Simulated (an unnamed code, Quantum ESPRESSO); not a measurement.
# Mode couplings of Tc (P6_3/mmc) in a second program, part 2 of 4

Each step names its level of theory.

So far. Step 2 (Relaxing tightly for phonons): The largest force is now zero by symmetry and the largest stress component 0.0011 GPa. Step 3 (Second program, ground state): With these potentials, mesh and smearing the cell is at -0.18 GPa. The relaxed cell has a = 2.751, c = 4.403 Å (conventional setting).

### Step 4. Phonons and couplings with ph.x: Fermi–Dirac smearing of 0.1 eV

Level of this step: DFT PBE, scalar-relativistic, plane waves, GBRV ultrasoft pseudopotentials (Quantum ESPRESSO).

ph.x gives each mode's frequency and linewidth; λ of a mode follows from Gaussian double-delta sums over the k mesh, here at four widths.

ph.in reads:

```
phonons and couplings
&inputph
   prefix = 'x'
   outdir = './tmp'
   tr2_ph = 1.0d-15
   fildyn = 'x.dyn'
   fildvscf = 'dvscf'
   ldisp = .true.
   nq1 = 3
   nq2 = 3
   nq3 = 2
   electron_phonon = 'simple'
   el_ph_ngauss = 0
   el_ph_sigma = 0.00734986
   el_ph_nsigma = 4
   alpha_mix(1) = 0.5
   amass(1) = 97.9072
/
```

On the command line:

```console
$ OMP_NUM_THREADS=1 mpirun -n 4 ph.x -nk 4 -in ph.in > ph.x.log
```

Log:

```text
[banner, memory and clock lines left out]
Program PHONON v.7.5

     ./tmp/x.save/

     IMPORTANT: XC functional enforced from input :
     Exchange-correlation= PBE
                           (   1   4   3   4   0   0   0)
     Any further DFT definition will be discarded
     Please, verify this is what you really want

     G-vector sticks info

     Check: negative core charge=   -0.000053

     negative rho (up, down):  2.643E-01 0.000E+00
     Reading collected, re-writing distributed wavefunctions in ./tmp/

     Dynamical matrices for ( 3, 3, 2)  uniform grid of q-points
     (   6 q-points):
       N         xq(1)         xq(2)         xq(3)
       1   0.000000000   0.000000000   0.000000000
       2   0.000000000   0.000000000  -0.312400889
       3   0.000000000   0.384900179   0.000000000
       4   0.000000000   0.384900179  -0.312400889
       5   0.333333333   0.577350269   0.000000000
       6   0.333333333   0.577350269  -0.312400889

     Number and degeneracy of irreps per q-point
       N         xq(1)         xq(2)         xq(3)   N irreps
       1   0.000000000   0.000000000   0.000000000       4
        1   2   1   2
       2   0.000000000   0.000000000  -0.312400889       2
        2   4
       3   0.000000000   0.384900179   0.000000000       6
     No degeneracy
       4   0.000000000   0.384900179  -0.312400889       6
     No degeneracy
       5   0.333333333   0.577350269   0.000000000       4
        1   1   2   2
       6   0.333333333   0.577350269  -0.312400889       3
        2   2   2

     Saving dvscf to file. Distribute only q points, not irreducible representations.

     Calculation of q =    0.0000000   0.0000000   0.0000000

     phonons and couplings

     bravais-lattice index     =            4
     lattice parameter (alat)  =       5.1990  a.u.
     unit-cell volume          =     194.7764 (a.u.)^3
     number of atoms/cell      =            2
     number of atomic types    =            1
     kinetic-energy cut-off    =      45.0000  Ry
     charge density cut-off    =     360.0000  Ry
     convergence threshold     =      1.0E-15
     beta                      =       0.5000
     number of iterations used =            4
     Exchange-correlation= PBE
                           (   1   4   3   4   0   0   0)

     celldm(1)=    5.19895  celldm(2)=    0.00000  celldm(3)=    1.60051
     celldm(4)=    0.00000  celldm(5)=    0.00000  celldm(6)=    0.00000

     crystal axes: (cart. coord. in units of alat)
               a(1) = (  1.0000  0.0000  0.0000 )
               a(2) = ( -0.5000  0.8660  0.0000 )
               a(3) = (  0.0000  0.0000  1.6005 )

     reciprocal axes: (cart. coord. in units 2 pi/alat)
               b(1) = (  1.0000  0.5774 -0.0000 )
               b(2) = (  0.0000  1.1547  0.0000 )
               b(3) = (  0.0000 -0.0000  0.6248 )

     Atoms inside the unit cell:

     Cartesian axes

     site n.  atom      mass           positions (alat units)
        1  Tc     97.9072   tau(    1) = (   -0.00000    0.57735    0.40013  )
        2  Tc     97.9072   tau(    2) = (    0.50000    0.28868    1.20038  )

     Computing dynamical matrix for
                    q = (   0.0000000   0.0000000   0.0000000 )

     25 Sym.Ops. (with q -> -q+G )

     G cutoff =  246.4761  (  22491 G-vectors)     FFT grid: ( 32, 32, 54)
     G cutoff =  123.2380  (   7943 G-vectors)  smooth grid: ( 24, 24, 36)

     number of k points=    76  Fermi-Dirac smearing, width (Ry)=  0.0073

     PseudoPot. # 1 for Tc read from file:
     ./pseudo/Tc.upf
     Pseudo is Ultrasoft + core correction, Zval = 15.0
     Using radial grid of  965 points,  6 beta functions with:
                l(1) =   0
                l(2) =   0
                l(3) =   1
                l(4) =   1
                l(5) =   2
                l(6) =   2
     Q(r) pseudized with  8 coefficients,  rinner =    1.300   1.300   1.300
                                                       1.300   1.300

     Mode symmetry, D_6h(6/mmm) point group:

     Atomic displacements:
     There are    4 irreducible representations

     Representation     1      1 modes -  To be done

     Representation     2      2 modes -  To be done

     Representation     3      1 modes -  To be done

     Representation     4      2 modes -  To be done

     Alpha used in Ewald sum =   2.8000

     negative rho (up, down):  2.643E-01 0.000E+00

     Representation #   1 mode #   1

     Self-consistent Calculation

     Pert. #  1: Fermi energy shift (Ry) =    -5.7824E-19     0.0000E+00

      thresh= 1.000E-02 alpha_mix =  0.500 |ddv_scf|^2 =  7.938E-04

     Pert. #  1: Fermi energy shift (Ry) =     5.7824E-19     0.0000E+00

      thresh= 2.817E-03 alpha_mix =  0.500 |ddv_scf|^2 =  4.594E-04

     Pert. #  1: Fermi energy shift (Ry) =     9.0350E-21     0.0000E+00

      thresh= 2.143E-03 alpha_mix =  0.500 |ddv_scf|^2 =  1.227E-07

     Pert. #  1: Fermi energy shift (Ry) =     1.8070E-20     0.0000E+00

      thresh= 3.503E-05 alpha_mix =  0.500 |ddv_scf|^2 =  3.895E-09

     Pert. #  1: Fermi energy shift (Ry) =    -3.6140E-20     0.0000E+00

      thresh= 6.241E-06 alpha_mix =  0.500 |ddv_scf|^2 =  8.034E-11

     Pert. #  1: Fermi energy shift (Ry) =     0.0000E+00     0.0000E+00

      thresh= 8.963E-07 alpha_mix =  0.500 |ddv_scf|^2 =  1.036E-12

     Pert. #  1: Fermi energy shift (Ry) =    -3.6140E-20     0.0000E+00

      thresh= 1.018E-07 alpha_mix =  0.500 |ddv_scf|^2 =  1.209E-14

     Pert. #  1: Fermi energy shift (Ry) =     0.0000E+00     0.0000E+00

      thresh= 1.099E-08 alpha_mix =  0.500 |ddv_scf|^2 =  1.800E-15

     Pert. #  1: Fermi energy shift (Ry) =     0.0000E+00     0.0000E+00

      thresh= 4.243E-09 alpha_mix =  0.500 |ddv_scf|^2 =  4.235E-16

     End of self-consistent calculation

     Convergence has been achieved

     Representation #   2 modes #   2   3

     Self-consistent Calculation

     Pert. #  1: Fermi energy shift (Ry) =    -2.8912E-19    -5.5006E-42
     Pert. #  2: Fermi energy shift (Ry) =     7.5894E-19     1.9132E-42

      thresh= 1.000E-02 alpha_mix =  0.500 |ddv_scf|^2 =  4.613E-06

     Pert. #  1: Fermi energy shift (Ry) =     1.4456E-19     4.7831E-43
     Pert. #  2: Fermi energy shift (Ry) =     3.6140E-20     5.9789E-43

      thresh= 2.148E-04 alpha_mix =  0.500 |ddv_scf|^2 =  1.457E-07

     Pert. #  1: Fermi energy shift (Ry) =     6.5052E-19     1.4349E-42
     Pert. #  2: Fermi energy shift (Ry) =     2.8912E-19    -5.9789E-43

      thresh= 3.817E-05 alpha_mix =  0.500 |ddv_scf|^2 =  5.943E-09

     Pert. #  1: Fermi energy shift (Ry) =     7.2280E-19    -8.9683E-43
[...]
number of electrons       =        30.00
     number of Kohn-Sham states=           25
     kinetic-energy cutoff     =      45.0000  Ry
     charge density cutoff     =     360.0000  Ry
     Exchange-correlation= PBE
                           (   1   4   3   4   0   0   0)

     celldm(1)=   5.198955  celldm(2)=   0.000000  celldm(3)=   1.600508
     celldm(4)=   0.000000  celldm(5)=   0.000000  celldm(6)=   0.000000

     crystal axes: (cart. coord. in units of alat)
               a(1) = (   1.000000   0.000000   0.000000 )
               a(2) = (  -0.500000   0.866025   0.000000 )
               a(3) = (   0.000000   0.000000   1.600508 )

     reciprocal axes: (cart. coord. in units 2 pi/alat)
               b(1) = (  1.000000  0.577350 -0.000000 )
               b(2) = (  0.000000  1.154701  0.000000 )
               b(3) = (  0.000000 -0.000000  0.624802 )

     PseudoPot. # 1 for Tc read from file:
     ./pseudo/Tc.upf
     Pseudo is Ultrasoft + core correction, Zval = 15.0
     Using radial grid of  965 points,  6 beta functions with:
[...]
l(5) =   2
                l(6) =   2
     Q(r) pseudized with  8 coefficients,  rinner =    1.300   1.300   1.300
                                                       1.300   1.300

     atomic species   valence    mass     pseudopotential
     Tc               15.00    97.90720     Tc( 1.00)

     24 Sym. Ops., with inversion, found

   Cartesian axes

     site n.     atom                  positions (alat units)
         1        Tc     tau(   1) = (  -0.0000000   0.5773503   0.4001269  )
         2        Tc     tau(   2) = (   0.5000000   0.2886751   1.2003807  )

     number of k points=   248  Fermi-Dirac smearing, width (Ry)=  0.0073

     Number of k-points >= 100: set verbosity='high' to print them.

     Dense  grid:    22491 G-vectors     FFT dimensions: (  32,  32,  54)

     Smooth grid:     7943 G-vectors     FFT dimensions: (  24,  24,  36)

     Check: negative core charge=   -0.000053

     The potential is recalculated from file :
     ./tmp/_ph0/x.q_6/x.save/charge-density

     negative rho (up, down):  2.643E-01 0.000E+00
     Starting wfcs are   26 atomic wfcs

     Band Structure Calculation
     Davidson diagonalization with overlap

     ethr =  3.33E-11,  avg # of iterations = 14.3

     End of band structure calculation

     Number of k-points >= 100: set verbosity='high' to print the bands.

     the Fermi energy is    22.4604 ev

     Writing config to output data dir ./tmp/_ph0/x.q_6/x.save/ :
     XML data file

     phonons and couplings

     bravais-lattice index     =            4
     lattice parameter (alat)  =       5.1990  a.u.
     unit-cell volume          =     194.7764 (a.u.)^3
     number of atoms/cell      =            2
     number of atomic types    =            1
     kinetic-energy cut-off    =      45.0000  Ry
     charge density cut-off    =     360.0000  Ry
     convergence threshold     =      1.0E-15
     beta                      =       0.5000
     number of iterations used =            4
     Exchange-correlation= PBE
                           (   1   4   3   4   0   0   0)

     celldm(1)=    5.19895  celldm(2)=    0.00000  celldm(3)=    1.60051
     celldm(4)=    0.00000  celldm(5)=    0.00000  celldm(6)=    0.00000

     crystal axes: (cart. coord. in units of alat)
               a(1) = (  1.0000  0.0000  0.0000 )
               a(2) = ( -0.5000  0.8660  0.0000 )
               a(3) = (  0.0000  0.0000  1.6005 )

     reciprocal axes: (cart. coord. in units 2 pi/alat)
               b(1) = (  1.0000  0.5774 -0.0000 )
               b(2) = (  0.0000  1.1547  0.0000 )
               b(3) = (  0.0000 -0.0000  0.6248 )

     Atoms inside the unit cell:

     Cartesian axes

     site n.  atom      mass           positions (alat units)
        1  Tc     97.9072   tau(    1) = (   -0.00000    0.57735    0.40013  )
        2  Tc     97.9072   tau(    2) = (    0.50000    0.28868    1.20038  )

     Computing dynamical matrix for
                    q = (   0.3333333   0.5773503  -0.3124009 )

     12 Sym.Ops. (no q -> -q+G )

     G cutoff =  246.4761  (  22491 G-vectors)     FFT grid: ( 32, 32, 54)
     G cutoff =  123.2380  (   7943 G-vectors)  smooth grid: ( 24, 24, 36)

     number of k points=   248  Fermi-Dirac smearing, width (Ry)=  0.0073

     PseudoPot. # 1 for Tc read from file:
     ./pseudo/Tc.upf
     Pseudo is Ultrasoft + core correction, Zval = 15.0
     Using radial grid of  965 points,  6 beta functions with:
                l(1) =   0
                l(2) =   0
                l(3) =   1
                l(4) =   1
                l(5) =   2
                l(6) =   2
     Q(r) pseudized with  8 coefficients,  rinner =    1.300   1.300   1.300
                                                       1.300   1.300

     Atomic displacements:
     There are    3 irreducible representations

     Representation     1      2 modes -  To be done

     Representation     2      2 modes -  To be done

     Representation     3      2 modes -  To be done

     Alpha used in Ewald sum =   2.8000

     negative rho (up, down):  2.643E-01 0.000E+00

     Representation #   1 modes #   1   2

     Self-consistent Calculation

[...]
End of self-consistent calculation

     Convergence has been achieved

     Representation #   2 modes #   3   4

     Self-consistent Calculation

[...]
End of self-consistent calculation

     Convergence has been achieved

     Representation #   3 modes #   5   6

     Self-consistent Calculation

      thresh= 1.000E-02 alpha_mix =  0.500 |ddv_scf|^2 =  4.599E-05

      thresh= 6.782E-04 alpha_mix =  0.500 |ddv_scf|^2 =  6.972E-06

      thresh= 2.640E-04 alpha_mix =  0.500 |ddv_scf|^2 =  2.292E-08

      thresh= 1.514E-05 alpha_mix =  0.500 |ddv_scf|^2 =  1.596E-09

      thresh= 3.996E-06 alpha_mix =  0.500 |ddv_scf|^2 =  1.130E-11

      thresh= 3.361E-07 alpha_mix =  0.500 |ddv_scf|^2 =  5.850E-13

      thresh= 7.649E-08 alpha_mix =  0.500 |ddv_scf|^2 =  2.428E-14

      thresh= 1.558E-08 alpha_mix =  0.500 |ddv_scf|^2 =  9.437E-16

     End of self-consistent calculation

     Convergence has been achieved

     Number of q in the star =    2
     List of q in the star:
          1   0.333333333   0.577350269  -0.312400889
          2  -0.333333333  -0.577350269   0.312400889

     Diagonalizing the dynamical matrix

     q = (    0.333333333   0.577350269  -0.312400889 )

 **************************************************************************
     freq (    1) =       1.807122 [THz] =      60.279114 [cm-1]
     freq (    2) =       1.807122 [THz] =      60.279114 [cm-1]
     freq (    3) =       5.660055 [THz] =     188.799119 [cm-1]
     freq (    4) =       5.660055 [THz] =     188.799119 [cm-1]
     freq (    5) =       6.533135 [THz] =     217.921912 [cm-1]
     freq (    6) =       6.533135 [THz] =     217.921912 [cm-1]
 **************************************************************************

     Gaussian Broadening:   0.007 Ry, ngauss=   0
     DOS = 13.167049 states/spin/Ry/Unit Cell at Ef= 22.451867 eV
     double delta at Ef =259.164477
[...]
Gaussian Broadening:   0.015 Ry, ngauss=   0
     DOS = 14.434336 states/spin/Ry/Unit Cell at Ef= 22.455820 eV
     double delta at Ef =420.420287
[...]
Gaussian Broadening:   0.022 Ry, ngauss=   0
     DOS = 14.862098 states/spin/Ry/Unit Cell at Ef= 22.464310 eV
     double delta at Ef =459.023503
[...]
lambda(    5)=  0.1050   gamma=   63.60 GHz
     lambda(    6)=  0.1050   gamma=   63.60 GHz

     Gaussian Broadening:   0.029 Ry, ngauss=   0
     DOS = 14.751939 states/spin/Ry/Unit Cell at Ef= 22.476163 eV
     double delta at Ef =446.772460
     lambda(    1)=  1.6633   gamma=   76.52 GHz
     lambda(    2)=  1.6633   gamma=   76.52 GHz
     lambda(    3)=  0.1565   gamma=   70.61 GHz
     lambda(    4)=  0.1565   gamma=   70.61 GHz
     lambda(    5)=  0.0963   gamma=   57.92 GHz
     lambda(    6)=  0.0963   gamma=   57.92 GHz
```

This step gave:

| Quantity | Value |
| --- | --- |
| highest frequency, solved or plainly interpolated | 221.2 cm⁻¹ |
| omega log against width | 17.51, 14.92, 14.47, 14.42 meV, at widths 0.1 to 0.4 eV |

As ph.x prints them, no sum rule imposed; at the zone centre the sum is no linewidth. Double-delta sums:

```csv
q1,q2,q3,star,mode,omega (meV),"lambda_q, sigma 0.1 eV","lambda_q, sigma 0.2 eV","lambda_q, sigma 0.3 eV","lambda_q, sigma 0.4 eV",half width at sigma 0.2 (meV)
0,0,0,1,1,-0.6323,0,0,0,0,4.14e-5
0,0,0,1,2,0.4568,0,0,0,0,4.14e-5
0,0,0,1,3,0.4568,0,0,0,0,4.14e-5
0,0,0,1,4,11.05,9.057,4.002,2.666,2.038,1.628
0,0,0,1,5,16.78,0.8928,0.4672,0.3908,0.337,0.4382
0,0,0,1,6,16.78,0.8928,0.4672,0.3908,0.337,0.4382
0,0,-0.5,1,1,12.03,0.0233,0.0817,0.1067,0.1207,0.03937
0,0,-0.5,1,2,12.03,0.0233,0.0817,0.1067,0.1207,0.03937
0,0,-0.5,1,3,12.03,0.0233,0.0817,0.1067,0.1207,0.03937
0,0,-0.5,1,4,12.03,0.0233,0.0817,0.1067,0.1207,0.03937
0,0,-0.5,1,5,25.25,0.0177,0.0241,0.029,0.0329,0.05112
0,0,-0.5,1,6,25.25,0.0177,0.0241,0.029,0.0329,0.05112
0,0.3333,0,6,1,13.72,0.5832,0.442,0.3732,0.3253,0.2773
0,0.3333,0,6,2,14.8,0.0977,0.0964,0.1061,0.1138,0.07039
0,0.3333,0,6,3,17.35,0.5064,0.2556,0.243,0.2295,0.2566
0,0.3333,0,6,4,21.63,0.3962,0.3035,0.2656,0.2348,0.4732
0,0.3333,0,6,5,24.46,0.4172,0.2365,0.1954,0.1687,0.4714
0,0.3333,0,6,6,25.83,0.2497,0.1804,0.1468,0.1268,0.4011
0,0.3333,-0.5,6,1,17.37,0.067,0.1054,0.1353,0.1443,0.106
0,0.3333,-0.5,6,2,17.37,0.067,0.1054,0.1353,0.1443,0.106
0,0.3333,-0.5,6,3,17.53,0.0702,0.1014,0.1211,0.1299,0.1039
0,0.3333,-0.5,6,4,17.53,0.0702,0.1014,0.1211,0.1299,0.1039
0,0.3333,-0.5,6,5,26.15,0.109,0.0936,0.1085,0.1131,0.2132
0,0.3333,-0.5,6,6,26.15,0.109,0.0936,0.1085,0.1131,0.2132
0.3333,0.3333,0,2,1,20.41,0.2488,0.1655,0.1693,0.1827,0.2299
0.3333,0.3333,0,2,2,22.3,0.1874,0.1441,0.1365,0.1283,0.2389
0.3333,0.3333,0,2,3,22.3,0.1874,0.1441,0.1365,0.1283,0.2389
0.3333,0.3333,0,2,4,22.82,0.2095,0.1645,0.1726,0.1708,0.2856
0.3333,0.3333,0,2,5,27.43,0.0362,0.0569,0.0747,0.0806,0.1428
0.3333,0.3333,0,2,6,27.43,0.0362,0.0569,0.0747,0.0806,0.1428
0.3333,0.3333,-0.5,2,1,7.474,0.6137,1.482,1.701,1.663,0.2758
0.3333,0.3333,-0.5,2,2,7.474,0.6137,1.482,1.701,1.663,0.2758
0.3333,0.3333,-0.5,2,3,23.41,0.0656,0.1442,0.1579,0.1565,0.2634
0.3333,0.3333,-0.5,2,4,23.41,0.0656,0.1442,0.1579,0.1565,0.2634
0.3333,0.3333,-0.5,2,5,27.02,0.078,0.1139,0.105,0.0963,0.2772
0.3333,0.3333,-0.5,2,6,27.02,0.078,0.1139,0.105,0.0963,0.2772
```

Mean over the q mesh without its centre; few wavevectors enter, so none of the widths can be taken as converged. Coupling constant λ, lambda against Gaussian width:

```csv
Gaussian width (eV),"coupling constant λ, lambda"
0.100,1.26
0.200,1.26
0.300,1.31
0.400,1.27
```

λ runs from 1.26 at 0.1 eV to 1.27 at 0.4 eV.

[end of part 2 of 4]

[Logs are printed without paths, hosts, clocks, repeated set-up lines and the standing remarks that a program may print on its own settings, such as how far it seeks lower states.]

[Hosts, paths, dates, database ids (printed as entryN), source tags and the programs' standing remarks are cut or masked in the printed files.]
